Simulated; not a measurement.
# Bands, cutoff and cost in G0W0 for BN (honeycomb monolayer)

How do accuracy and time trade against each other in G0W0 on BN (honeycomb monolayer)?

Main program and level: unnamed code; G0W0 on PBE, plane waves, PAW.

### Step 1. Starting point

The cell holds 2 atoms: 1 B and 1 N. Cell: a = 2.512 Å, b = 2.512 Å, c = 23.200 Å, α = 90.0°, β = 90.0°, γ = 120.0°. Vacuum lies along c.

Structure file:

```cif
data_structure
_symmetry_space_group_name_H-M 'P 1'
_symmetry_Int_Tables_number 1
_cell_length_a 2.5120
_cell_length_b 2.5120
_cell_length_c 23.2000
_cell_angle_alpha 90.000
_cell_angle_beta 90.000
_cell_angle_gamma 120.000
_cell_volume 126.78
loop_
_atom_site_label
_atom_site_type_symbol
_atom_site_fract_x
_atom_site_fract_y
_atom_site_fract_z
_atom_site_occupancy
B1 B 0.33333 0.66667 0.50000 1
N2 N 0.66667 0.33333 0.50000 1
```

The structure was relaxed with PBE. The runs that relaxed it are not among those shown. The default PAW set here is soft_2. Its files were made with PBE. The Coulomb interaction is cut off across the vacuum.

### Step 2. 54 empty bands, screening to 33 eV

Now the one-shot GW correction: screening in the RPA, then the self-energy of the levels asked for.

input.yaml reads:

```yaml
crystal:
  lattice:
    - [2.511967239, 0.0, 0.0]
    - [-1.2559836195, 2.1754274424, 0.0]
    - [0.0, 0.0, 23.2]
  atoms:
    - { symbol: B, position: [0.3333333333, 0.6666666667, 0.4999995867] }
    - { symbol: "N", position: [0.6666666667, 0.3333333333, 0.5000004133] }
  periodic: [true, true, false]
kpoints:
  mp_grid: { grid: [12, 12, 1] }
hamiltonian:
  xc: pbe
scf:
  occupations: { method: fixed }
gw:
  n_empty_bands: 54
  ecut_chi: 33.0
  qp_bands: [v2, c2]
  qp_kpoints: band_edges
  screening: { model: contour_deformation }
```

Run with:

```bash
dft run input.yaml --threads 3 --pin off --max-ram 92160MiB --backend cuda --events-out ev --progress --plain --runs-dir out --devices 1 --max-vram 13GiB
```

Numbers of over 12 decimals in the logs are rounded to 6 here.

Output:

```text
Warning: the atoms were moved onto the symmetric positions of the space group found under crystal.symmetry.tolerance 1.0e-5 (fractional; no operation is sought that the atoms, as they stand in a round, miss by more than twice it, and no atom is moved by as much as it), and the run uses the moved positions. Before a round's move an operation carried an atom to 1.92e-5 Å from where it should land, the largest such dist [...]
GPUs: using 1 of 1 available (devices: 1).
Engine: dft, x86_64-unknown-linux-gnu
Pseudopotentials: kind: paw
Pseudopotential: B, paw, valence charge 3, recommended cutoff 420 eV (normal), B.paw
Pseudopotential: N, paw, valence charge 5, recommended cutoff 420 eV (normal), N.paw
Functional definition: PBE
  parameter kappa = 0.804
  parameter beta = 0.066725
  exchange = pbe_x(kappa = kappa, mu = beta*pi^2/3)
  correlation = pbe_c(beta = beta)
device memory: the entry about to start is reckoned to put 0.6 GiB on a device that reports 57.5 GiB free (of which the cap on the GPU budget leaves the run 13.0 GiB)
GPU FFT provider: cuFFT
GPU libraries: cuBLAS 13.8.2, cuFFT 12.4.0, cuSOLVER 12.3.4
Crystal: 2 atoms, lattice volume = 126.779 Å³
Basis set: ecut = 420 eV, 2471 PW (Γ)
Bands: 8, of which v1, the nominal top of the filled ones, is band 4 counted from 1 (3 counted from 0)
Symmetry: 12 space group operations
Space group: P-6m2 (ITA 187), of the structure as read, at distance tolerance 5.0e-5 Å
k-points: 19 of 144 (time reversal used)
Non-local potential: B, projectors of the file, l = 0: 2, l = 1: 2, l = 2: 1
Non-local potential: N, projectors of the file, l = 0: 2, l = 1: 2, l = 2: 1
PAW form: soft (Blöchl's): semilocal exchange-correlation on the pseudo side does not see the compensation charge
PAW one-centre angular grid: B, 110 points (default); XC on 64 Gauss nodes
PAW one-centre angular grid: N, 110 points (default); XC on 64 Gauss nodes
Initial density: superposition of atomic densities (neutral atoms: chi_scale 0, normalization atom), corrected by the library's trained network
Initial wavefunctions: pseudopotential atomic-orbital guess
GPU buffer pool allocated for 51840 grid points (all kernels)
GPU transforms: local potential and band sums: pruned to the plane-wave sphere, on 18×18×160
Functional: x = pbe(κ = 0.804, μ = 0.219515), c = pbe(β = 0.066725)
SCF iter   1: F=—  HF=-542.425973 eV  |F-HF|=—  |Δ(HF+E_count)|=         —  Δρ=1.60e-3  dr2=1.55e-3  ethr=1.77e-3  ⟨swp⟩=6.4  Hψ=1190  notcnv=0  defer=35
preconditioner: auto → none  [insulator: Δε(μ)=4.567 eV  Ē_g=15.772 eV  n_scr=12 (ndim 8)  ℏωp=9.3 eV  f_vac=0.814  ε∞_Penn≈1.3]
SCF iter   2: F=—  HF=-542.427137 eV  |F-HF|=—  |Δ(HF+E_count)|=   1.16e-3  Δρ=8.12e-4  dr2=3.81e-4  ethr=1.94e-5  ⟨swp⟩=4.2  Hψ=532  notcnv=0  defer=38
SCF iter   3: F=—  HF=-542.427383 eV  |F-HF|=—  |Δ(HF+E_count)|=   2.46e-4  Δρ=3.37e-4  dr2=7.86e-5  ethr=4.76e-6  ⟨swp⟩=3.5  Hψ=299  notcnv=0  defer=38
SCF iter   4: F=—  HF=-542.427419 eV  |F-HF|=—  |Δ(HF+E_count)|=   3.59e-5  Δρ=4.69e-5  dr2=1.85e-6  ethr=9.82e-7  ⟨swp⟩=3.7  Hψ=317  notcnv=0  defer=38
iter 5 did not close the SCF: its close was put off for the readings that it lacked (scf_convergence_deferred on its scf_iter line)
SCF iter   5: F=-542.427418 eV  HF=-542.427418 eV  |F-HF|=6.62e-7  |Δ(HF+E_count)|=   1.11e-6  Δρ=1.01e-5  dr2=8.67e-8  ethr=2.31e-8  ⟨swp⟩=3.4  Hψ=300  notcnv=0  defer=38
iter 6 met the thresholds in force, and the SCF goes on: an eigenvalue changes by 10.92 meV, over its tolerance of 10.00 meV (output.eigenvalues, Limitations)
SCF iter   6: F=-542.427418 eV  HF=-542.427418 eV  |F-HF|=1.77e-8  |Δ(HF+E_count)|=   6.57e-7  Δρ=1.19e-6  dr2=9.15e-10  ethr=1.08e-9  ⟨swp⟩=9.1  Hψ=1231  notcnv=0
SCF iter   7: F=-542.427418 eV  HF=-542.427418 eV  |F-HF|=8.84e-11  |Δ(HF+E_count)|=   1.84e-8  Δρ=2.70e-7  dr2=3.69e-11  ethr=1.14e-11  ⟨swp⟩=5.6  Hψ=924  notcnv=0
SCF 1 converged in 7 iterations: F = -542.427418 eV  dr2 = 3.69e-11
  greatest PAW one-centre occupation: 0.796 electrons in one spin orbital (limit 2), on the N atom at site 1 (counted from 0), in its partial waves of l = 0
device memory: the entry about to start is reckoned to put 0.6 GiB on a device that reports 55.1 GiB free (of which the cap on the GPU budget leaves the run 13.0 GiB)
NSCF: frozen V_eff on 19 k-points, pencils in batches of 32, up to order 32
the band table was solved once the SCF had ended and its energy, with any forces and stress, was formed, with the checks that follow a solve (2001 applications of the Hamiltonian). They found nothing against the state; the energy, forces and stress were not computed again (output.eigenvalues in the input reference)
device memory: the entry about to start is reckoned to put 1.9 GiB on a device that reports 53.6 GiB free (of which the cap on the GPU budget leaves the run 13.0 GiB)
NSCF: frozen V_eff on 19 k-points, pencils in batches of 32, up to order 252
G₀W₀ screening: q 1/19
[... further progress lines ...]
SCF converged after 7 iterations
an eigenvalue changed by more than its tolerance at an iteration that met the thresholds in force, so the SCF went on 1 time: the last check found none over its tolerance
Free energy (F): -542.427418 eV
Harris-Foulkes:  -542.427418 eV  (|F-HF|=8.84e-11)
Internal energy: -542.427418 eV  (E = F + TS)
E sigma→0 (E₀):  -542.427418 eV
Fermi energy:    -5.820179 eV
--- Per-component energies (eV) ---
  E_band       = -103.467861
  E_kinetic    = 182.760491
  E_local      = -5820.637803  (includes V_loc(G=0)·N_el)
  E_nonlocal   = 57.707623
  E_hartree    = 2806.789086
  E_xc         = -91.995712
  E_vxc        = -114.101762  (∫ρ·V_xc dr)
  E_paw        = -206.757486  (= ΣΔE_a)
  E_vpaw       = -22.774700  (= ΣTr[D̂ρ^β])
  E_aug_tail   = 0.000100  (compensation charges beyond the density's cutoff)
  E_ewald      = 2529.706282
  E_smearing   = -0.000000  (= −TS)
  E_closure    = -0.000000  (closes the sum)
  Σ components = -542.427418   (vs F -542.427418, Δ=0.00e0)
--- Band table (eV; the first three rows and the last of 19) ---
  k-point 0: bands = ["-23.4327", "-11.0210", "-7.1712", "-7.1712", "-1.1242 (-1.1244°)", "-0.2295 (-0.2441°)", "0.4761", "0.7648"]
  k-point 1: bands = ["-23.3001", "-10.8427", "-7.7287", "-7.4271", "-0.8951 (-0.8953°)", "-0.0183 (-0.0320°)", "0.6983", "0.9783"]
  k-point 2: bands = ["-22.9098", "-10.3161", "-9.1331", "-8.0506", "-0.2352 (-0.2353°)", "0.6048 (0.5940°)", "1.3591", "1.6099"]
  k-point 18: bands = ["-19.8046", "-13.6801", "-12.9750", "-5.8202", "-1.1547", "6.5316", "7.4603", "8.7552"]
  ° read free of the cell's end (the report's vacuum.weakly_bound_levels)
--- G₀W₀: contour deformation, 5 samples at zero and on the imaginary axis and 4 off it, 144 q-points, 54 empty bands' worth ---
  eigenvalues of the whole cell's RPA ε∞ on this k-mesh (on a slab, of 1 + 4πα/V) = 1.0829, 1.5316, 1.5316; static W/v taken at q = 0 is 0.802011
  gw.qp_kpoints: band_edges: 15 of 19 stored k-points solved, in 2 passes; an edge of the gap read off the rows below is read off those points alone
    valence top: of the k-points left out ik 10 came nearest to being solved in a further pass, in band 4 (counted from 1, as in the quasiparticle table): it holds the edge there only if its correction is more favourable than any solved in that band by at least 1.880 eV; those differ by 0.452 eV
    conduction bottom: of the k-points left out ik 10 came nearest to being solved in a further pass, in band 5 (counted from 1, as in the quasiparticle table): it holds the edge there only if its correction is more favourable than any solved in that band by at least 1.527 eV; those differ by 1.468 eV
  `?` marks the rows in doubt; gw_qp.tsv's column doubts and the gw_qp event give each row's grounds
    ik  band        ε_KS         Σx   Σc(E_QP)       V_xc       Z   E_QP_lin       E_QP  E_QP is
     0     3     -7.1712   -23.5670     3.5485   -19.1548  0.8124    -8.0448    -8.0349  root
     0     4     -7.1712   -23.5670     3.5485   -19.1548  0.8124    -8.0448    -8.0349  root
     0     5     -1.1242    -1.4642    -1.7108    -3.8380  0.9037    -0.4575    -0.4613  root
     0     6     -0.2295    -0.5869    -0.8618    -1.7861  0.9408     0.1085     0.1078  root
     1     3     -7.7287   -23.5182     3.6491   -18.9271  0.8067    -8.6836    -8.6707  root
     1     4     -7.4271   -23.4951     3.5957   -19.0134  0.8099    -8.3238    -8.3130  root
     1     5     -0.8951    -1.4528    -1.7035    -3.8254  0.9034    -0.2221    -0.2260  root
     1     6     -0.0183    -0.6212    -0.8788    -1.8508  0.9397     0.3332     0.3325  root
     2     3     -9.1331   -23.5180     3.9762   -18.4388  0.7902   -10.2588   -10.2361  root
     2     4     -8.0506   -23.3843     3.7308   -18.7156  0.8038    -9.0016    -8.9885  root
     2     5     -0.2352    -1.4363    -1.7224    -3.8490  0.9015     0.4595     0.4551  root
     2     6      0.6048    -0.7902    -0.9524    -2.1560  0.9345     1.0192     1.0181  root
     4     3     -9.3966   -23.3531     4.0859   -18.2326  0.7901   -10.4501   -10.4313  root
     4     4     -8.3863   -18.9611     3.2016   -14.6255  0.7801    -9.5482    -9.5203  root
     4     5      1.1958    -7.0591    -3.4536   -12.6102  0.8111     3.3978     3.2933  root ?
     4     6      2.2146    -2.0775    -2.1013    -5.0932  0.8815     3.1396     3.1291  root
     5     3     -9.8050   -23.3803     4.2044   -18.1159  0.7859   -10.8857   -10.8649  root
     5     4     -7.2746   -19.3743     2.9028   -15.4875  0.7955    -8.2748    -8.2587  root
     5     5     -0.2986    -6.8403    -3.2593   -12.1260  0.8229     1.7976     1.7277  root
     5     6      3.5300    -5.4594    -3.2483   -10.3866  0.8392     5.2619     5.2089  root
     6     3     -9.9464   -23.3926     4.2461   -18.0781  0.7844   -11.0361   -11.0146  root
     6     4     -6.7182   -19.8680     2.8344   -16.1420  0.8014    -7.6215    -7.6097  root
     6     5     -1.0330    -6.3049    -3.1563   -11.3856  0.8305     0.9446     0.8914  root
     6     6      3.8457    -7.6380    -3.8677   -13.6294  0.8228     6.0542     5.9695  root
     7     3     -8.6425   -23.5424     3.8594   -18.6291  0.7964    -9.7151    -9.6962  root
[...]
17     3    -12.2880   -23.4290     4.9445   -17.2370  0.7424   -13.5768   -13.5355  root
    17     4     -6.1388   -20.1528     2.6699   -16.6835  0.8069    -6.9467    -6.9381  root
    17     5     -0.9310    -6.4305    -3.3142   -11.7789  0.8238     1.1679     1.1032  root
    17     6      6.4276    -3.1693    -2.9833    -7.4325  0.8354     7.7581     7.7074  root
    18     3    -12.9750   -23.9031     5.2869   -17.2978  0.7329   -14.3485   -14.2934  root
    18     4     -5.8202   -20.5653     2.6515   -17.1727  0.8095    -6.5682    -6.5613  root
    18     5     -1.1547    -6.0936    -3.3457   -11.4590  0.8250     0.9268     0.8651  root
    18     6      6.5316    -2.4712    -3.0461    -6.7877  0.9216     7.8890     7.8020  root
```

Run time: 23 s. Hardware: 1 × NVIDIA H100 80GB HBM3 (shared by 6 runs) with 3 threads of AMD EPYC 7R13 (Zen 3), shared host; peak memory 1 GiB; 21 s of CPU time.

The column dr2 measures how far the density is from self-consistency, as an energy; F and HF (Harris–Foulkes) agree once it is small.

Numbers from this step:

```yaml
bands_summed: 58
plane_waves_in_the_screening_matrix: 51
q_points_in_the_mesh: 144
g0w0_gap_on_the_mesh: 6.100 eV
k_of_the_valence_top: 0.3333, 0.3333, 0
k_of_the_conduction_bottom: 0, 0, 0
starting_gap_on_the_mesh: 4.665 eV
z_at_the_valence_top: 0.8095
z_at_the_conduction_bottom: 0.9037
least_direct_g0w0_gap_on_the_computed_points: 7.426 eV
```

The gap on the mesh goes from 4.67 eV to 6.10 eV, a correction of +1.43 eV, though a band edge has moved to another state.

### Step 3. 154 empty bands, screening to 66 eV

Bands and screening cutoff are moved together, since each hides the error of the other.

input.yaml, as its differences from that of step 2:

```diff
@@ -16,4 +16,4 @@
 gw:
-  n_empty_bands: 54
-  ecut_chi: 33.0
+  n_empty_bands: 154
+  ecut_chi: 66.0
   qp_bands: [v2, c2]
```

Output:

```text
[...]
GPUs: using 1 of 1 available (devices: 1).
[...]
GPU FFT provider: cuFFT
GPU libraries: cuBLAS 13.8.2, cuFFT 12.4.0, cuSOLVER 12.3.4
Crystal: 2 atoms, lattice volume = 126.779 Å³
Basis set: ecut = 420 eV, 2471 PW (Γ)
Bands: 8, of which v1, the nominal top of the filled ones, is band 4 counted from 1 (3 counted from 0)
Symmetry: 12 space group operations
[...]
k-points: 19 of 144 (time reversal used)
[...]
GPU buffer pool allocated for 51840 grid points (all kernels)
[...]
SCF iter   1: F=—  HF=-542.425973 eV  |F-HF|=—  |Δ(HF+E_count)|=         —  Δρ=1.60e-3  dr2=1.55e-3  ethr=1.77e-3  ⟨swp⟩=6.4  Hψ=1190  notcnv=0  defer=35
[...]
SCF iter   7: F=-542.427418 eV  HF=-542.427418 eV  |F-HF|=8.84e-11  |Δ(HF+E_count)|=   1.84e-8  Δρ=2.70e-7  dr2=3.69e-11  ethr=1.14e-11  ⟨swp⟩=5.6  Hψ=924  notcnv=0
SCF 1 converged in 7 iterations: F = -542.427418 eV  dr2 = 3.69e-11
[...]
NSCF: frozen V_eff on 19 k-points, pencils in batches of 32, up to order 32
[...]
NSCF: frozen V_eff on 19 k-points
G₀W₀ screening: q 1/19
[... further progress lines ...]
SCF converged after 7 iterations
[...]
Free energy (F): -542.427418 eV
[...]
Internal energy: -542.427418 eV  (E = F + TS)
E sigma→0 (E₀):  -542.427418 eV
Fermi energy:    -5.820179 eV
[...]
--- Band table (eV; the first three rows and the last of 19) ---
[...]
° read free of the cell's end (the report's vacuum.weakly_bound_levels)
[...]
0     3     -7.1712   -23.5670     3.3638   -19.1548  0.8019    -8.2339    -8.2196  root
     0     4     -7.1712   -23.5670     3.3638   -19.1548  0.8019    -8.2339    -8.2196  root
     0     5     -1.1242    -1.4642    -1.7325    -3.8380  0.9041    -0.4794    -0.4829  root
     0     6     -0.2295    -0.5869    -0.8788    -1.7861  0.9408     0.0914     0.0908  root
     1     3     -7.7287   -23.5182     3.4741   -18.9271  0.7968    -8.8634    -8.8457  root
     1     4     -7.4271   -23.4951     3.4096   -19.0134  0.7998    -8.5147    -8.4992  root
     1     5     -0.8951    -1.4528    -1.7281    -3.8254  0.9038    -0.2470    -0.2505  root
     1     6     -0.0183    -0.6212    -0.8966    -1.8508  0.9396     0.3153     0.3146  root
[...]
18     3    -12.9750   -23.9031     5.0598   -17.2978  0.7318   -14.5900   -14.5205  root
    18     4     -5.8202   -20.5653     2.4183   -17.1727  0.7960    -6.8066    -6.7944  root
    18     5     -1.1547    -6.0936    -3.7765   -11.4590  0.8176     0.4697     0.4343  root
    18     6      6.5316    -2.4712    -3.2500    -6.7877  0.9277     7.6477     7.5982  root
```

The job ended after 34 s (1 × NVIDIA H100 80GB HBM3 (shared by 6 runs) with 3 threads; peak memory 1.2 GiB; 46 s of CPU time).

This step gave:

```
bands summed                                 : 158
plane waves in the screening matrix          : 169
q-points in the mesh                         : 144
G0W0 gap on the mesh                         : 6.311 eV
k of the valence top                         : 0.3333, 0.3333, 0
k of the conduction bottom                   : 0, 0, 0
starting gap on the mesh                     : 4.665 eV
Z at the valence top                         : 0.7960
Z at the conduction bottom                   : 0.9041
least direct G0W0 gap on the computed points : 7.229 eV
```

Against the run with 12×12×1 mesh, 54 empty bands, screening to 33 eV, the gap moves by +0.21 eV.

### Step 4. 332 empty bands, screening to 110 eV

input.yaml, as its differences from that of step 3:

```diff
@@ -15,5 +15,6 @@
   occupations: { method: fixed }
+  convergence: { dr2_threshold: 1.0e-10 }
 gw:
-  n_empty_bands: 154
-  ecut_chi: 66.0
+  n_empty_bands: 332
+  ecut_chi: 110.0
   qp_bands: [v2, c2]
```

Output:

```text
[...]
GPUs: using 1 of 1 available (devices: 1).
[...]
GPU FFT provider: cuFFT
GPU libraries: cuBLAS 13.8.2, cuFFT 12.4.0, cuSOLVER 12.3.4
Crystal: 2 atoms, lattice volume = 126.779 Å³
Basis set: ecut = 420 eV, 2471 PW (Γ)
Bands: 8, of which v1, the nominal top of the filled ones, is band 4 counted from 1 (3 counted from 0)
Symmetry: 12 space group operations
[...]
1     6     -0.0183    -0.6212    -0.9145    -1.8508  0.9393     0.2974     0.2968  root
[...]
18     3    -12.9750   -23.9031     4.7576   -17.2978  0.7317   -14.9214   -14.8227  root
    18     4     -5.8202   -20.5653     2.1385   -17.1727  0.7894    -7.0952    -7.0741  root
    18     5     -1.1547    -6.0936    -3.9963   -11.4590  0.8142     0.2400     0.2144  root
    18     6      6.5316    -2.4712    -3.3332    -6.7877  0.8763     7.4858     7.5150  root
[key lines of the parts left out:]
SCF converged after 7 iterations
Free energy (F): -542.427418 eV
Fermi energy:    -5.820179 eV
```

Run time: 54 s. Hardware: 1 × NVIDIA H100 80GB HBM3 (shared by 6 runs) with 3 threads; peak memory 1.8 GiB; 80 s of CPU time.

This step gave:

- bands summed: 336
- plane waves in the screening matrix: 327
- G0W0 gap on the mesh: 6.584 eV
- k of the valence top: 0.3333, 0.3333, 0
- k of the conduction bottom: 0, 0, 0
- starting gap on the mesh: 4.665 eV
- least direct G0W0 gap on the computed points: 7.289 eV

Against the run with 12×12×1 mesh, 154 empty bands, screening to 66 eV, the gap moves by +0.27 eV.

### Step 5. 610 empty bands, screening to 165 eV

input.yaml, as its differences from that of step 4:

```diff
@@ -15,6 +15,5 @@
   occupations: { method: fixed }
-  convergence: { dr2_threshold: 1.0e-10 }
 gw:
-  n_empty_bands: 332
-  ecut_chi: 110.0
+  n_empty_bands: 610
+  ecut_chi: 165.0
   qp_bands: [v2, c2]
```

Output:

```text
[...]
GPUs: using 1 of 1 available (devices: 1).
[...]
GPU FFT provider: cuFFT
GPU libraries: cuBLAS 13.8.2, cuFFT 12.4.0, cuSOLVER 12.3.4
Crystal: 2 atoms, lattice volume = 126.779 Å³
Basis set: ecut = 420 eV, 2471 PW (Γ)
Bands: 8, of which v1, the nominal top of the filled ones, is band 4 counted from 1 (3 counted from 0)
Symmetry: 12 space group operations
[...]
17     6      6.4276    -3.1693    -3.3318    -7.4325  0.8179     7.3767     7.3589  root
    18     3    -12.9750   -23.9031     4.5887   -17.2978  0.7312   -15.1111   -14.9917  root ?
    18     4     -5.8202   -20.5653     1.9467   -17.1727  0.7857    -7.2953    -7.2661  root
    18     5     -1.1547    -6.0936    -4.0761   -11.4590  0.8133     0.1573     0.1346  root
    18     6      6.5316    -2.4712    -3.3745    -6.7877  0.8723     7.4452     7.4736  root
[key lines of the parts left out:]
SCF converged after 7 iterations
Free energy (F): -542.427418 eV
Fermi energy:    -5.820179 eV
```

It took 80 s on 1 × NVIDIA H100 80GB HBM3 (shared by 6 runs) with 3 threads; peak memory 3.2 GiB; 2.4 min of CPU time.

This step gave:

```
bands summed                                 : 614
plane waves in the screening matrix          : 631
G0W0 gap on the mesh                         : 6.762 eV
k of the valence top                         : 0.3333, 0.3333, 0
k of the conduction bottom                   : 0, 0, 0
starting gap on the mesh                     : 4.665 eV
least direct G0W0 gap on the computed points : 7.401 eV
```

Against the run with 12×12×1 mesh, 332 empty bands, screening to 110 eV, the gap moves by +0.18 eV.

[end of part 1 of 2]

[Paths, hosts, dates, memory and timing lines, banners, echoed tables and standing remarks are left out of the program output.]

[Logs are printed without paths, hosts, clocks, repeated set-up lines and the standing remarks that a program may print on its own settings, such as how far it seeks lower states.]

[Runs of the session that timed out or met a known fault of the program may be left out.]

[Cells called generated may have been cut or substituted from an entry of the Crystallography Open Database or the Materials Project.]

[Hosts, paths, dates, database ids (printed as entryN), source tags and the programs' standing remarks are cut or masked in the printed files.]
